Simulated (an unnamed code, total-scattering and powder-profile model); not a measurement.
# Cell from a noisy scan: CaAl2Pb2

Simulated profile: kinematic lines, pseudo-Voigt shape with a Gaussian part from the instrument and a Lorentzian part 0.9λ/(D cos θ) + 4ε tan θ from the sample; no absorption or asymmetry.

Set-up: Co Kα1+Kα2 X-rays, λ = 1.789 Å (Kα1); 5° to 105° in steps of 0.013°; instrument width H² = U tan²θ + V tan θ + W with U = 0.0277, V = -0.00348, W = 0.0106 deg²; strongest peak 3000 counts, Poisson noise, background 1 % of it at low angle. The phase is pure CaAl2Pb2. The structure is made up (other elements in a known structure type) and was relaxed with DFT (PBE) in that symmetry; it need not be stable. Peaks picked from the smoothed scan:

| 2θ (°) | height | FWHM (°) |
| --- | --- | --- |
| 13.281 | 1.9 | 0.137 |
| 25.469 | 100.0 | 0.155 |
| 26.782 | 29.2 | 0.157 |
| 31.878 | 61.5 | 0.170 |
| 34.995 | 45.7 | 0.182 |
| 37.604 | 9.3 | 0.196 |
| 40.670 | 2.1 | 0.214 |
| 42.097 | 50.7 | 0.201 |
| 44.610 | 44.4 | 0.201 |
| 50.322 | 21.3 | 0.236 |
| 54.474 | 1.7 | 0.234 |
| 55.140 | 6.3 | 0.253 |
| 57.233 | 14.6 | 0.259 |
| 57.903 | 8.5 | 0.255 |
| 60.799 | 12.3 | 0.273 |
| 67.045 | 7.4 | 0.259 |
| 67.659 | 17.8 | 0.290 |
| 68.486 | 6.5 | 0.291 |
| 73.948 | 4.9 | 0.326 |
| 77.908 | 6.7 | 0.343 |
| 79.645 | 2.6 | 0.165 |
| 80.227 | 3.2 | 0.320 |
| 81.416 | 2.7 | 0.304 |
| 82.764 | 1.9 | 0.362 |
| 84.493 | 4.2 | 0.301 |
| 86.038 | 1.0 | 0.292 |
| 88.910 | 3.0 | 0.384 |
| 89.657 | 5.3 | 0.314 |
| 90.659 | 6.1 | 0.463 |
| 98.717 | 3.7 | 0.349 |
| 100.506 | 2.1 | 0.438 |
| 102.784 | 2.6 | 0.519 |
| 103.587 | 2.1 | 0.228 |

Picked widths are read at half the prominence, so those of peaks with close neighbours or at the end of the range are artefacts. Each line has a Kα2 partner, which isn't picked apart here.

**Task.** Index the well-separated peaks and refine the cell.

On tetragonal axes (1/d² = (h² + k²)/a² + l²/c²) the peaks free of neighbours at other d are 25.469° = 101, 26.782° = 004, 31.878° = 103, 34.995° = 110, 37.604° = 112, 40.670° = 006, 42.097° = 105, 44.610° = 114, 50.322° = 200, 55.140° = 008, 57.233° = 211, 57.903° = 204, 60.799° = 213, 67.659° = 215, 68.486° = 109, 73.948° = 220, 81.416° = 1 1 10, 82.764° = 303. Least squares on the picked positions gives a = 4.2068 Å, c = 15.4542 Å, r.m.s. 0.0127° in 2θ. The other picked peaks are weak, overlap or lie at the end of the range, and are left out of the fit. Where Kα1 and Kα2 aren't resolved the maximum lies above the Kα1 position, which biases the cell low.

The simulation used a = 4.2076 Å, c = 15.4575 Å in I4/mmm, with crystallites of 200 nm and microstrain 0.0002; 44 lines above 0.2 % of the strongest lie in the range and 33 maxima were picked. The fitted edges miss the true ones by up to 0.0033 Å.

All indices obey h+k+l=2n, so the lattice is body-centred (I). The space group sets no further condition on zones or rows. Absences alone leave I4, I-4, I4/m, I422, I4mm, I-4m2, I-42m and I4/mmm; intensities must choose among them.

Measured cost: 32 s on 4 threads of Arm Neoverse V2, shared host (unnamed code, cell relaxation, PBE, CaAl2Pb2, 5 atoms, k-mesh 8×8×8, cutoff 420 eV).

[A formula made up here can match a known compound.]
